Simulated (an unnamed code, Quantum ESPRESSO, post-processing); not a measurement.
# Charging germanene, 1 layer, part 3 of 5

Aim: potential against charge for germanene, 1 layer facing a metal electrode, and the capacitance that follows.

Quantum ESPRESSO 7.5; plane-wave DFT, PBE, GBRV ultrasoft pseudopotentials; geometry by the unnamed code with PAW datasets.

So far. Step 3 (SCF with pw.x: charge -0.0428 e): Gauss's law asks for a slope of 180.95 q/A = -0.547 eV/Å in the gap; the run gives -0.548. Step 4 (Self-consistent run: charge -0.0214 e): The electrode's potential over the Fermi level goes from 1.147 to 2.744 eV, the far face's from 4.202 to 4.278 eV.

## (5) Self-consistent run

File q2.in:

```
&control
  prefix = 'q2'
  outdir = './out'
  pseudo_dir = './pseudo'
  calculation = 'scf'
  tprnfor = .true.
/
&system
  ibrav = 0
  nat = 2
  ntyp = 1
  ecutwfc = 40
  ecutrho = 200
  occupations = 'smearing'
  smearing = 'fd'
  degauss = 0.004
  assume_isolated = 'esm'
  esm_bc = 'bc3'
  tot_charge = 0.0
/
&electrons
  conv_thr = 1e-08
  mixing_beta = 0.4
  electron_maxstep = 120
  mixing_mode = 'local-TF'
  startingpot = 'file'
/
ATOMIC_SPECIES
  Ge  72.6300  ge_pbe_v1.4.uspp.F.UPF
CELL_PARAMETERS angstrom
  4.04287452510775 -0.00000000000000 -0.00000000000000
  -2.02143726255388 3.50123204305626 -0.00000000000000
  -0.00000000000000 -0.00000000000000 16.69000000000000
ATOMIC_POSITIONS crystal
  Ge  0.666666666667 0.333333333333 0.039589005395
  Ge  0.333333333333 0.666666666667 0.080243229477
K_POINTS automatic
  54 54 1 0 0 0
```

The run is started by

```sh
$ cp -r out/q1.save out/q2.save
$ OMP_NUM_THREADS=1 mpirun -n 8 pw.x -nk 8 -in q2.in > q2.out
```

The log of the run:

```text
[banner, memory and clock lines left out]
Program PWSCF v.7.5 starts
[...]
Message from routine setup:
[...]
number of electrons       =        28.00
     number of Kohn-Sham states=           18
     kinetic-energy cutoff     =      40.0000  Ry
     charge density cutoff     =     200.0000  Ry
[...]
number of k points=   271  Fermi-Dirac smearing, width (Ry)=  0.0040
[...]
Dense  grid:    76041 G-vectors     FFT dimensions: (  36,  36, 144)
[...]
The initial density is read from file :
[...]
negative rho (up, down):  5.805E-05 0.000E+00
     Starting wfcs are   18 randomized atomic wfcs
[...]
negative rho (up, down):  1.011E-04 0.000E+00
[...]
estimated scf accuracy    <       0.00388344 Ry
[...]
negative rho (up, down):  2.023E-04 0.000E+00
[...]
estimated scf accuracy    <       0.00190525 Ry
[...]
negative rho (up, down):  1.313E-05 0.000E+00
[...]
estimated scf accuracy    <       0.00018431 Ry
[...]
negative rho (up, down):  7.887E-06 0.000E+00
[...]
estimated scf accuracy    <       0.00009495 Ry
[...]
negative rho (up, down):  6.942E-07 0.000E+00
[...]
estimated scf accuracy    <       0.00007333 Ry
[...]
negative rho (up, down):  3.913E-07 0.000E+00
[...]
estimated scf accuracy    <       0.00001496 Ry
[...]
negative rho (up, down):  3.534E-07 0.000E+00
[...]
estimated scf accuracy    <       0.00000983 Ry
[...]
negative rho (up, down):  5.732E-06 0.000E+00
[...]
estimated scf accuracy    <       0.00001016 Ry
[...]
negative rho (up, down):  1.986E-05 0.000E+00
[...]
estimated scf accuracy    <       0.00000164 Ry
[...]
negative rho (up, down):  1.528E-05 0.000E+00
[...]
estimated scf accuracy    <       0.00000140 Ry
[...]
negative rho (up, down):  5.037E-05 0.000E+00
[...]
estimated scf accuracy    <       0.00000026 Ry
[...]
negative rho (up, down):  2.297E-05 0.000E+00
[...]
estimated scf accuracy    <       0.00000076 Ry
[...]
negative rho (up, down):  4.507E-05 0.000E+00
[...]
estimated scf accuracy    <       0.00000012 Ry
[...]
negative rho (up, down):  5.065E-05 0.000E+00
[...]
estimated scf accuracy    <       0.00000001 Ry
[...]
negative rho (up, down):  5.044E-05 0.000E+00
[...]
estimated scf accuracy    <       0.00000002 Ry
[...]
negative rho (up, down):  6.076E-05 0.000E+00
[...]
the Fermi energy is    -4.4700 ev
!    total energy              =    -427.23078540 Ry
     estimated scf accuracy    <          8.1E-09 Ry
     smearing contrib. (-TS)   =      -0.00005027 Ry
     internal energy E=F+TS    =    -427.23073514 Ry
[...]
one-electron contribution =   -5435.36000025 Ry
     hartree contribution      =    2730.67285948 Ry
     xc contribution           =    -116.45343505 Ry
     ewald contribution        =    2393.90984068 Ry
     convergence has been achieved in  16 iterations
     negative rho (up, down):  6.076E-05 0.000E+00
[...]
Total force =     0.000412     Total SCF correction =     0.000691
[...]
```

Read from the output:

| Property | Result |
| --- | --- |
| Fermi energy | -4.47 eV |
| vacuum line at the lower end of the cell, over the Fermi level | 4.472 eV |
| slope of the potential above | 1.04e-5 eV/Å |
| vacuum line at the upper end of the cell, over the Fermi level | 4.470 eV |

The run needed 16 iterations to bring the estimated error under 1e-08 Ry.

The electrode's potential over the Fermi level goes from 2.744 to 4.470 eV, the far face's from 4.278 to 4.472 eV.

## (6) Ground state: charge 0.0214 e

q3.in is the input of step 5 with these lines changed:

```diff
@@ -1,3 +1,3 @@
 &control
-  prefix = 'q2'
+  prefix = 'q3'
   outdir = './out'
@@ -18,3 +18,3 @@
   esm_bc = 'bc3'
-  tot_charge = 0.0
+  tot_charge = 0.0214
 /
```

The run is started by

```sh
$ cp -r out/q2.save out/q3.save
$ OMP_NUM_THREADS=1 mpirun -n 8 pw.x -nk 8 -in q3.in > q3.out
```

The log of the run:

```text
[banner, memory and clock lines left out]
Program PWSCF v.7.5 starts
[...]
Message from routine setup:
[...]
number of electrons       =        27.98
     number of Kohn-Sham states=           18
     kinetic-energy cutoff     =      40.0000  Ry
     charge density cutoff     =     200.0000  Ry
[...]
number of k points=   271  Fermi-Dirac smearing, width (Ry)=  0.0040
[...]
Dense  grid:    76041 G-vectors     FFT dimensions: (  36,  36, 144)
[...]
The initial density is read from file :
[...]
negative rho (up, down):  6.071E-05 0.000E+00
     Starting wfcs are   18 randomized atomic wfcs
[...]
negative rho (up, down):  1.034E-04 0.000E+00
[...]
estimated scf accuracy    <       0.00359612 Ry
[...]
negative rho (up, down):  2.110E-04 0.000E+00
[...]
estimated scf accuracy    <       0.00177984 Ry
[...]
negative rho (up, down):  1.387E-05 0.000E+00
[...]
estimated scf accuracy    <       0.00016113 Ry
[...]
negative rho (up, down):  6.480E-06 0.000E+00
[...]
estimated scf accuracy    <       0.00008596 Ry
[...]
negative rho (up, down):  2.480E-07 0.000E+00
[...]
estimated scf accuracy    <       0.00005958 Ry
[...]
negative rho (up, down):  1.469E-07 0.000E+00
[...]
estimated scf accuracy    <       0.00001709 Ry
[...]
negative rho (up, down):  2.262E-07 0.000E+00
[...]
estimated scf accuracy    <       0.00000999 Ry
[...]
negative rho (up, down):  1.402E-05 0.000E+00
[...]
estimated scf accuracy    <       0.00000753 Ry
[...]
negative rho (up, down):  3.993E-05 0.000E+00
[...]
estimated scf accuracy    <       0.00000058 Ry
[...]
negative rho (up, down):  2.496E-05 0.000E+00
[...]
estimated scf accuracy    <       0.00000048 Ry
[...]
negative rho (up, down):  4.640E-05 0.000E+00
[...]
estimated scf accuracy    <       0.00000018 Ry
[...]
negative rho (up, down):  4.405E-05 0.000E+00
[...]
estimated scf accuracy    <       0.00000035 Ry
[...]
negative rho (up, down):  5.637E-05 0.000E+00
[...]
estimated scf accuracy    <       0.00000005 Ry
[...]
negative rho (up, down):  6.296E-05 0.000E+00
[...]
the Fermi energy is    -6.2143 ev
!    total energy              =    -427.22235239 Ry
     estimated scf accuracy    <          4.0E-09 Ry
     smearing contrib. (-TS)   =      -0.00012362 Ry
     internal energy E=F+TS    =    -427.22222876 Ry
[...]
one-electron contribution =   -5432.15775954 Ry
     hartree contribution      =    2727.46912179 Ry
     xc contribution           =    -116.44343170 Ry
     ewald contribution        =    2393.90984068 Ry
     convergence has been achieved in  14 iterations
     negative rho (up, down):  6.296E-05 0.000E+00
[...]
Total force =     0.000451     Total SCF correction =     0.000413
[...]
```

Read from the output:

```
Fermi energy                                                   : -6.214 eV
vacuum line at the lower end of the cell, over the Fermi level : 4.664 eV
slope of the potential above                                   : 0.2739 eV/Å
vacuum line at the upper end of the cell, over the Fermi level : 6.214 eV
```

The electrode's potential over the Fermi level goes from 4.470 to 6.214 eV, the far face's from 4.472 to 4.664 eV.

## (7) Self-consistent run: charge 0.0428 e

q4.in is the input of step 6 with these lines changed:

```diff
@@ -1,3 +1,3 @@
 &control
-  prefix = 'q3'
+  prefix = 'q4'
   outdir = './out'
@@ -18,3 +18,3 @@
   esm_bc = 'bc3'
-  tot_charge = 0.0214
+  tot_charge = 0.0428
 /
```

The run is started by

```sh
$ cp -r out/q3.save out/q4.save
$ OMP_NUM_THREADS=1 mpirun -n 8 pw.x -nk 8 -in q4.in > q4.out
```

The log of the run:

```text
[banner, memory and clock lines left out]
Program PWSCF v.7.5 starts
[...]
Message from routine setup:
[...]
number of electrons       =        27.96
     number of Kohn-Sham states=           18
     kinetic-energy cutoff     =      40.0000  Ry
     charge density cutoff     =     200.0000  Ry
[...]
number of k points=   271  Fermi-Dirac smearing, width (Ry)=  0.0040
[...]
Dense  grid:    76041 G-vectors     FFT dimensions: (  36,  36, 144)
[...]
The initial density is read from file :
[...]
negative rho (up, down):  6.291E-05 0.000E+00
     Starting wfcs are   18 randomized atomic wfcs
[...]
negative rho (up, down):  1.005E-04 0.000E+00
[...]
estimated scf accuracy    <       0.00344065 Ry
[...]
negative rho (up, down):  2.035E-04 0.000E+00
[...]
estimated scf accuracy    <       0.00172269 Ry
[...]
negative rho (up, down):  1.341E-05 0.000E+00
[...]
estimated scf accuracy    <       0.00015062 Ry
[...]
negative rho (up, down):  5.727E-06 0.000E+00
[...]
estimated scf accuracy    <       0.00008122 Ry
[...]
negative rho (up, down):  4.676E-07 0.000E+00
[...]
estimated scf accuracy    <       0.00004891 Ry
[...]
negative rho (up, down):  3.079E-07 0.000E+00
[...]
estimated scf accuracy    <       0.00001795 Ry
[...]
negative rho (up, down):  9.278E-07 0.000E+00
[...]
estimated scf accuracy    <       0.00000714 Ry
[...]
negative rho (up, down):  8.717E-06 0.000E+00
[...]
estimated scf accuracy    <       0.00000253 Ry
[...]
negative rho (up, down):  8.126E-05 0.000E+00
[...]
estimated scf accuracy    <       0.00000069 Ry
[...]
negative rho (up, down):  4.939E-05 0.000E+00
[...]
estimated scf accuracy    <       0.00000189 Ry
[...]
negative rho (up, down):  4.077E-05 0.000E+00
[...]
estimated scf accuracy    <       0.00000005 Ry
[...]
negative rho (up, down):  6.105E-05 0.000E+00
[...]
estimated scf accuracy    <       0.00000009 Ry
[...]
negative rho (up, down):  6.022E-05 0.000E+00
[...]
estimated scf accuracy    <       0.00000002 Ry
[...]
negative rho (up, down):  6.489E-05 0.000E+00
[...]
the Fermi energy is    -7.8599 ev
!    total energy              =    -427.21127973 Ry
     estimated scf accuracy    <          5.5E-09 Ry
     smearing contrib. (-TS)   =      -0.00018735 Ry
     internal energy E=F+TS    =    -427.21109239 Ry
[...]
one-electron contribution =   -5428.93668000 Ry
     hartree contribution      =    2724.24927794 Ry
     xc contribution           =    -116.43353101 Ry
     ewald contribution        =    2393.90984068 Ry
     convergence has been achieved in  14 iterations
     negative rho (up, down):  6.489E-05 0.000E+00
[...]
Total force =     0.000856     Total SCF correction =     0.000707
[...]
```

Numbers from this step:

```
Fermi energy                                                   : -7.860 eV
vacuum line at the lower end of the cell, over the Fermi level : 4.750 eV
slope of the potential above                                   : 0.5478 eV/Å
vacuum line at the upper end of the cell, over the Fermi level : 7.860 eV
```

The electrode's potential over the Fermi level goes from 6.214 to 7.860 eV, the far face's from 4.664 to 4.750 eV.

## (8) Ground state: charge 0.0857 e

q5.in is the input of step 7 with these lines changed:

```diff
@@ -1,3 +1,3 @@
 &control
-  prefix = 'q4'
+  prefix = 'q5'
   outdir = './out'
@@ -18,3 +18,3 @@
   esm_bc = 'bc3'
-  tot_charge = 0.0428
+  tot_charge = 0.0857
 /
```

The run is started by

```sh
$ cp -r out/q4.save out/q5.save
$ OMP_NUM_THREADS=1 mpirun -n 8 pw.x -nk 8 -in q5.in > q5.out
```

The log of the run:

```text
[banner, memory and clock lines left out]
Program PWSCF v.7.5 starts
[...]
Message from routine setup:
[...]
number of electrons       =        27.91
     number of Kohn-Sham states=           18
     kinetic-energy cutoff     =      40.0000  Ry
     charge density cutoff     =     200.0000  Ry
[...]
number of k points=   271  Fermi-Dirac smearing, width (Ry)=  0.0040
[...]
Dense  grid:    76041 G-vectors     FFT dimensions: (  36,  36, 144)
[...]
The initial density is read from file :
[...]
negative rho (up, down):  6.479E-05 0.000E+00
     Starting wfcs are   18 randomized atomic wfcs
[...]
negative rho (up, down):  1.276E-04 0.000E+00
[...]
estimated scf accuracy    <       0.01268898 Ry
[...]
negative rho (up, down):  4.186E-04 0.000E+00
[...]
estimated scf accuracy    <       0.00657497 Ry
[...]
negative rho (up, down):  3.989E-05 0.000E+00
[...]
estimated scf accuracy    <       0.00058893 Ry
[...]
negative rho (up, down):  1.770E-05 0.000E+00
[...]
estimated scf accuracy    <       0.00022692 Ry
[...]
negative rho (up, down):  2.267E-07 0.000E+00
[...]
estimated scf accuracy    <       0.00013100 Ry
[...]
negative rho (up, down):  5.538E-08 0.000E+00
[...]
estimated scf accuracy    <       0.00020917 Ry
[...]
negative rho (up, down):  4.061E-08 0.000E+00
[...]
estimated scf accuracy    <       0.00006583 Ry
[...]
negative rho (up, down):  3.545E-05 0.000E+00
[...]
estimated scf accuracy    <       0.00002384 Ry
[...]
negative rho (up, down):  1.534E-04 0.000E+00
[...]
estimated scf accuracy    <       0.00000331 Ry
[...]
negative rho (up, down):  8.902E-05 0.000E+00
[...]
estimated scf accuracy    <       0.00000209 Ry
[...]
negative rho (up, down):  2.261E-05 0.000E+00
[...]
estimated scf accuracy    <       0.00000054 Ry
[...]
negative rho (up, down):  2.398E-05 0.000E+00
[...]
estimated scf accuracy    <       0.00000351 Ry
[...]
negative rho (up, down):  5.983E-05 0.000E+00
[...]
estimated scf accuracy    <       0.00000004 Ry
[...]
negative rho (up, down):  6.004E-05 0.000E+00
[...]
estimated scf accuracy    <       0.00000005 Ry
[...]
negative rho (up, down):  6.811E-05 0.000E+00
[...]
the Fermi energy is   -11.1205 ev
!    total energy              =    -427.18135121 Ry
     estimated scf accuracy    <          5.7E-09 Ry
     smearing contrib. (-TS)   =      -0.00029765 Ry
     internal energy E=F+TS    =    -427.18105356 Ry
[...]
one-electron contribution =   -5422.40313714 Ry
     hartree contribution      =    2717.72505499 Ry
     xc contribution           =    -116.41281210 Ry
     ewald contribution        =    2393.90984068 Ry
     convergence has been achieved in  15 iterations
     negative rho (up, down):  6.811E-05 0.000E+00
[...]
Total force =     0.001117     Total SCF correction =     0.000329
[...]
```

Numbers from this step:

```
Fermi energy                                                   : -11.12 eV
vacuum line at the lower end of the cell, over the Fermi level : 4.844 eV
slope of the potential above                                   : 1.097 eV/Å
vacuum line at the upper end of the cell, over the Fermi level : 11.12 eV
```

The electrode's potential over the Fermi level goes from 7.860 to 11.121 eV, the far face's from 4.750 to 4.844 eV.

Gauss's law asks for a slope of 180.95 q/A = 1.096 eV/Å in the gap; the run gives 1.097.

Each curve counts from the Fermi level of its own run.

The runs together. Potential energy against z:

| z (Å) | potential at -0.0428 e (eV) | potential at -0.0214 e (eV) | potential at 0 e (eV) | potential at 0.0214 e (eV) | potential at 0.0428 e (eV) | potential at 0.0857 e (eV) |
| --- | --- | --- | --- | --- | --- | --- |
| -8 | 4.20 | 4.28 | 4.47 | 4.66 | 4.75 | 4.84 |
| -7 | 4.20 | 4.28 | 4.47 | 4.66 | 4.75 | 4.84 |
| -6 | 4.20 | 4.28 | 4.47 | 4.66 | 4.75 | 4.84 |
| -5 | 4.20 | 4.28 | 4.47 | 4.66 | 4.75 | 4.84 |
| -4 | 4.20 | 4.28 | 4.47 | 4.66 | 4.75 | 4.84 |
| -3 | 4.20 | 4.28 | 4.47 | 4.66 | 4.75 | 4.84 |
| -2 | 4.18 | 4.25 | 4.44 | 4.64 | 4.72 | 4.81 |
| -1 | 3.80 | 3.87 | 4.06 | 4.25 | 4.34 | 4.43 |
| 0 | -1.41 | -1.34 | -1.15 | -0.969 | -0.893 | -0.816 |
| 1 | -11.3 | -11.2 | -11.0 | -10.8 | -10.8 | -10.7 |
| 2 | -1.45 | -1.37 | -1.18 | -0.980 | -0.891 | -0.779 |
| 3 | 3.57 | 3.76 | 4.07 | 4.39 | 4.61 | 4.99 |
| 4 | 3.48 | 3.90 | 4.44 | 5.00 | 5.46 | 6.35 |
| 5 | 2.97 | 3.66 | 4.47 | 5.30 | 6.03 | 7.46 |
| 6 | 2.43 | 3.39 | 4.47 | 5.57 | 6.58 | 8.55 |
| 7 | 1.88 | 3.11 | 4.47 | 5.85 | 7.13 | 9.65 |
| 8 | 1.34 | 2.84 | 4.47 | 6.12 | 7.67 | 10.7 |

## (9) Potential against charge, and the capacitance

This step gave:

```
mean capacitance (straight-line fit) : 1.450 μF/cm²
effective gap ε₀/C                   : 6.108 Å
```

Electrode's potential less the Fermi level against charge of the slab:

```csv
charge of the slab (1e13 e/cm²),electrode's potential less the Fermi level (eV)
-3.02,1.15
-1.51,2.74
0.00,4.47
1.51,6.21
3.02,7.86
6.05,11.1
```

Table of differential capacitance by charge of the slab:

```csv
charge of the slab (1e13 e/cm²),differential capacitance (μF/cm²)
-2.27,1.52
-0.76,1.40
0.76,1.39
2.27,1.47
4.54,1.49
```

(Part 3 of 5 ends here.)

[Logs are printed without paths, hosts, clocks, repeated set-up lines and the standing remarks that a program may print on its own settings, such as how far it seeks lower states.]

[Hosts, paths, dates, database ids (printed as entryN), source tags and the programs' standing remarks are cut or masked in the printed files.]

[Maps of the electrostatic potential energy from the unnamed code leave out the sawtooth potential of an applied field or a dipole correction, so their vacuum need not be flat; planar profiles and work functions include it.]
